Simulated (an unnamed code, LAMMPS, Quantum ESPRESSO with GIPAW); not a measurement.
# NMR parameters of a model of aluminosilicate glass, Si4Al6Sr7O24

Aim: build a small model, relax it by DFT, and compute the NMR parameters of every atom, sorted by its surroundings. The system is an aluminosilicate glass of 41 atoms, Si4Al6Sr7O24.

Report form: the programs' logs are mostly left out.

### Step 1. Making the glass

A disordered network takes many picoseconds of dynamics to form, which is cheap only with a classical potential.

4 SiO2, 3 Al2O3 and 7 SrO are placed at random in a cube, melted at 3500 K and cooled at 20 K/ps under a pair potential with partial charges, then annealed from 600 K and put through a short minimisation. The parameters are a working set for making starting structures, not a validated force field for this composition.

glass.data reads:

```
glass

41 atoms
4 atom types

0 8.3872 xlo xhi
0 8.3872 ylo yhi
0 8.3872 zlo zhi

Masses

1 28.085 # Si
2 26.982 # Al
3 87.620 # Sr
4 15.999 # O

Atoms # charge

1 1 2.4000 1.4998 5.8350 6.9026
2 1 2.4000 8.1453 2.0420 1.9692
3 1 2.4000 5.8814 5.5475 2.3862
4 1 2.4000 0.1969 2.7054 4.7760
5 2 1.8000 6.3597 8.1849 1.8520
6 2 1.8000 3.2376 1.9967 1.2658
7 2 1.8000 7.1048 3.2175 3.3000
8 2 1.8000 0.0089 8.3320 0.4994
9 2 1.8000 5.0337 0.9217 4.1881
10 2 1.8000 5.0203 1.7625 7.6262
11 3 1.2000 6.0307 0.5323 6.1591
12 3 1.2000 4.8693 2.0240 2.0683
13 3 1.2000 3.8412 2.7623 6.6449
14 3 1.2000 1.3563 0.8794 2.8011
15 3 1.2000 4.5112 7.1097 6.3859
16 3 1.2000 1.7691 3.8441 4.3058
17 3 1.2000 6.8591 6.6056 1.1335
18 4 -1.2000 3.8828 6.8627 0.1684
19 4 -1.2000 2.7274 0.0970 1.5571
20 4 -1.2000 2.3241 7.9400 4.8355
21 4 -1.2000 0.0742 6.8053 8.0129
22 4 -1.2000 4.6579 3.8948 3.6076
23 4 -1.2000 0.4270 5.6906 5.2853
24 4 -1.2000 0.0433 6.5769 3.0275
[... 14 lines left out ...]
39 4 -1.2000 8.2967 4.7205 1.4850
40 4 -1.2000 6.7518 0.7408 8.0578
41 4 -1.2000 6.2880 2.7723 0.5160
```

in.glass reads:

```
units metal
atom_style charge
boundary p p p
read_data glass.data
pair_style hybrid/overlay coul/dsf 0.25 8.0 pedone 5.5
pair_coeff * * coul/dsf
pair_coeff 1 1 pedone 0 1 1 20 # Si-Si
pair_coeff 1 2 pedone 0 1 1 20 # Si-Al
pair_coeff 1 3 pedone 0 1 1 20 # Si-Sr
pair_coeff 1 4 pedone 0.340554 2.0067 2.1 1 # Si-O
pair_coeff 2 2 pedone 0 1 1 20 # Al-Al
pair_coeff 2 3 pedone 0 1 1 20 # Al-Sr
pair_coeff 2 4 pedone 0.361581 1.900442 2.164818 0.9 # Al-O
pair_coeff 3 3 pedone 0 1 1 20 # Sr-Sr
pair_coeff 3 4 pedone 0.019623 1.886 3.32833 3 # Sr-O
pair_coeff 4 4 pedone 0.042395 1.379316 3.618701 22 # O-O
neigh_modify every 1 delay 0 check yes one 4000
minimize 1e-6 1e-6 300 3000
reset_timestep 0
timestep 0.001
velocity all create 3500 3017 mom yes rot yes
thermo_style custom step temp pe press vol density
thermo 5000
fix 1 all nvt temp 3500 3500 0.1
run 20000
unfix 1
timestep 0.002
thermo 6666
dump 1 all custom 16000 quench.dump id type xs ys zs
dump_modify 1 sort id
fix 2 all nvt temp 3500 300 0.1
run 80000
unfix 2
undump 1
thermo 2500
fix 3 all npt temp 600 300 0.1 iso 1.0 1.0 1.0
run 15000
unfix 3
fix 4 all box/relax iso 0.0
minimize 1e-10 1e-8 2000 20000
write_dump all custom final.dump id type xs ys zs modify sort id
```

On the command line:

```console
$ lmp -in in.glass -log none -nocite
```

### Step 2. Relaxation by DFT

Shieldings move by ppm for hundredths of an ångström, so the atoms must first be relaxed by DFT. Cell and atoms are free.

This step: DFT, PBE, plane waves, PAW, scalar-relativistic, relaxation; PAW set soft_1 (unnamed code).

input.yaml reads:

```yaml
crystal:
  lattice:
    - [8.2782907928, 0.0, 0.0]
    - [0.0, 8.2782907928, 0.0]
    - [0.0, 0.0, 8.2782907928]
  atoms:
    - { symbol: Si, position: [0.876558, 0.527968, 0.222346] }
    - { symbol: Si, position: [0.54716, 0.215201, 0.885005] }
    - { symbol: Si, position: [0.105601, 0.438909, 0.795166] }
    - { symbol: Si, position: [0.198558, 0.98349, 0.201211] }
    - { symbol: Al, position: [0.804051, 0.886368, 0.333253] }
    - { symbol: Al, position: [0.588611, 0.258109, 0.277532] }
    - { symbol: Al, position: [0.421565, 0.410687, 0.582229] }
    - { symbol: Al, position: [0.283127, 0.947685, 0.834577] }
[... 29 atom lines left out ...]
    - { symbol: O, position: [0.02234, 0.606799, 0.752835] }
    - { symbol: O, position: [0.552739, 0.368368, 0.754735] }
    - { symbol: O, position: [0.314628, 0.864049, 0.305795] }
    - { symbol: O, position: [0.821375, 0.557522, 0.04445] }
  symmetry: { detect: false }
kpoints:
  mp_grid: { grid: [2, 2, 2] }
scf:
  occupations: { method: fermi_dirac, width: 0.05 }
hamiltonian:
  xc: pbe
  pseudopotentials: { kind: paw, paw: { folder: soft_1 } }
output:
  forces: true
  stress: true
relax:
  f_tol: 0.04
  max_steps: 160
  escape_saddle: false
  cell: { stress_tol: 0.4, fix: [] }
```

On the command line:

```console
$ dft run input.yaml --threads 4 --pin off --max-ram 14336MiB --backend cpu --events-out ev --progress --plain --runs-dir out
```

Elapsed: 4.8 min, on 4 threads of Arm Neoverse V1, shared host; peak memory 2.3 GiB.

Relaxation path:

```
step  energy less that of the first step (eV)  largest force component (eV/Å)  pressure (GPa)  volume (Å³)
   1                                   0.0000                          2.6409            5.47       567.31
   2                                  -2.3800                          1.3000            3.65       568.92
   3                                  -3.5364                          0.8169            0.73       575.31
   4                                  -3.9507                          0.4601            0.25       576.56
   5                                  -4.1374                          0.3133            0.01       580.69
   6                                  -4.2155                          0.2975            0.40       581.40
   7                                  -4.2591                          0.1767           -0.12       584.85
   8                                  -4.3269                          0.2639           -0.28       589.33
   9                                  -4.3528                          0.1557            0.08       588.51
  10                                  -4.3792                          0.3863            0.04       588.62
  11                                  -4.3963                          0.0986            0.01       588.67
  12                                  -4.4162                          0.1102           -0.07       589.44
  13                                  -4.4088                          0.5027           -0.27       589.38
  14                                  -4.4276                          0.0235            0.01       589.06
 15*                                  -4.6773                          0.0231            0.60       589.06
  16                                  -4.7041                          0.0838            0.11       592.62
  17                                  -4.7112                          0.0431            0.03       593.27
  18                                  -4.7120                          0.0196            0.01       593.42
 19*                                  -4.7227                          0.0196            0.02       593.42
```

Relaxation steps marked * repeat the geometry before them on a plane-wave basis chosen anew for their cell, so energy and pressure can jump there. Relaxation step 13 was tried and not accepted.

```
     cell as run  before  after   change
           a (Å)   8.278  8.865   +7.1 %
           b (Å)   8.278  8.245   -0.4 %
           c (Å)   8.278  8.247   -0.4 %
           α (°)   90.00  86.16   -4.3 %
           β (°)   90.00  99.10  +10.1 %
           γ (°)   90.00  88.25   -1.9 %
volume (Å³/atom)   13.84  14.47   +4.6 %
```

The atoms that moved most (Å, as changes of fractional coordinates times the final cell):

```
atom      dx      dy      dz  length
 O28  -0.465  -0.639   0.393   0.882
 O31  -0.428  -0.608  -0.003   0.743
 O19  -0.114  -0.023  -0.685   0.695
 Al5  -0.485  -0.340   0.360   0.693
Sr14   0.202   0.411  -0.483   0.666
 O24   0.336  -0.110   0.513   0.623
 O29   0.138   0.288  -0.519   0.609
 O37   0.498   0.132   0.144   0.535
```

### Step 3. Electric field gradients

Nuclei with spin above ½ feel the field gradient, which sets the width and offset of their lines. It is a ground-state property, so one SCF run gives it.

This step: DFT, PBE, plane waves, PAW, scalar-relativistic, field gradients; PAW set soft_1, on the relaxed atoms.

input.yaml reads:

```yaml
crystal:
  lattice:
    - [8.83784242, 0.14175659, -0.68033605]
    - [0.14175659, 8.23937976, 0.28283561]
    - [-0.68033605, 0.28283561, 8.21435304]
  atoms:
    - { symbol: Si, position: [0.88559229, 0.54022615, 0.2279521] }
    - { symbol: Si, position: [0.553966, 0.20941817, 0.89725479] }
[... 33 atom lines left out ...]
    - { symbol: O, position: [0.3454575, 0.55593119, 0.17378366] }
    - { symbol: O, position: [0.53036492, 0.28033789, 0.46979403] }
    - { symbol: O, position: [0.03109445, 0.60316811, 0.74136934] }
    - { symbol: O, position: [0.55368009, 0.38884886, 0.78413502] }
    - { symbol: O, position: [0.30549693, 0.87615394, 0.33452819] }
    - { symbol: O, position: [0.81690864, 0.57954373, 0.03406771] }
  symmetry: { detect: false }
kpoints:
  mp_grid: { grid: [2, 2, 2] }
scf:
  occupations: { method: fixed }
hamiltonian:
  xc: pbe
  pseudopotentials: { kind: paw, frozen_core: stored, paw: { folder: soft_1 } }
output:
  forces: true
  stress: true
  efg: { quadrupole_moments_barn: { Al: 0.1466, Sr: 0.305, O: -0.02558 } }
  write_density: true
  write_potential: true
  elf: true
  volumetric_format: npy
```

It took 32 s on 4 threads; peak memory 2.2 GiB.

The largest coupling is 68.9 MHz, on Sr15 (Sr[8]).

### Step 4. Ground state in pw.x

The magnetic response is built on the occupied wave functions of its own program, converged tightly since errors pass straight into the currents. One k-point at (¼, ¼, ¼) stands for the zone, which converges faster than Γ at the same cost.

A patched development version of Quantum ESPRESSO. The PAW files were made with ld1.x from the pslibrary 1.0.0 recipes, with GIPAW reconstruction switched on.

scf.in reads:

```
&control
  calculation = 'scf'
  prefix = 'x'
  outdir = './tmp/'
  pseudo_dir = './'
/
&system
  ibrav = 0
  nat = 41
  ntyp = 4
  ecutwfc = 50
  ecutrho = 330
  nbnd = 124
  nosym = .true.
/
&electrons
  conv_thr = 1.0d-09
  mixing_beta = 0.7
  electron_maxstep = 100
/
ATOMIC_SPECIES
  Si 28.085 Si.pbe-n-kjpaw_psl.1.0.0-gipaw.UPF
  Al 26.982 Al.pbe-n-kjpaw_psl.1.0.0-gipaw.UPF
  Sr 87.620 Sr.pbe-spn-kjpaw_psl.1.0.0-gipaw.UPF
  O 15.999 O.pbe-n-kjpaw_psl.1.0.0-gipaw.UPF
CELL_PARAMETERS angstrom
  8.83784242 0.14175659 -0.68033605
  0.14175659 8.23937976 0.28283561
  -0.68033605 0.28283561 8.21435304
ATOMIC_POSITIONS crystal
  Si 0.88559229 0.54022615 0.22795210
  Si 0.55396600 0.20941817 0.89725479
  Si 0.09976336 0.41661365 0.75932978
  Si 0.20671335 1.01423653 0.19674813
  Al 0.75304405 0.84451445 0.37430056
  Al 0.63348445 0.24723152 0.30302238
  Al 0.42079504 0.39887226 0.58990164
  Al 0.27700576 0.96576099 0.82443062
[... 29 atom lines left out ...]
  O 0.03109445 0.60316811 0.74136934
  O 0.55368009 0.38884886 0.78413502
  O 0.30549693 0.87615394 0.33452819
  O 0.81690864 0.57954373 0.03406771
K_POINTS crystal
  1
  0.25 0.25 0.25 1
```

On the command line:

```console
$ mpirun -np 4 pw.x -in scf.in > scf.out
```

### Step 5. Shieldings

Linear response to a magnetic field of long wavelength gives the induced current, and from it the shielding tensor of every atom at once.

nmr.in reads:

```
&inputgipaw
  job = 'nmr'
  prefix = 'x'
  tmp_dir = './tmp/'
  restart_mode = 'from_scratch'
  verbosity = 'low'
  q_gipaw = 0.01
  spline_ps = .true.
  conv_threshold = 1.0d-12
  use_nmr_macroscopic_shape = .false.
  pawproj(1) = .true.
  pawproj(2) = .true.
  pawproj(3) = .true.
  pawproj(4) = .true.
/
```

On the command line:

```console
$ mpirun -np 4 gipaw.x -in nmr.in > nmr.out
```

This build of gipaw.x prints that it isn't audited and that its numbers are no references by themselves.

The f-sum rule, a check on cutoff and mesh, is missed by at most 0.070 electrons on its diagonal, or 0.002 an atom. Its off-diagonal terms don't vanish on a single k-point.

[end of part 1 of 2]

[Logs are printed without paths, hosts, clocks, repeated set-up lines and the standing remarks that a program may print on its own settings, such as how far it seeks lower states.]

[Hosts, paths, dates, database ids (printed as entryN), source tags and the programs' standing remarks are cut or masked in the printed files.]

[Where a shifted k mesh is named, it is that of the shielding runs; field gradients and relaxations by the unnamed code can have run on the unshifted mesh.]

[This study's Quantum ESPRESSO runs used a patched development version (8.0dev).]
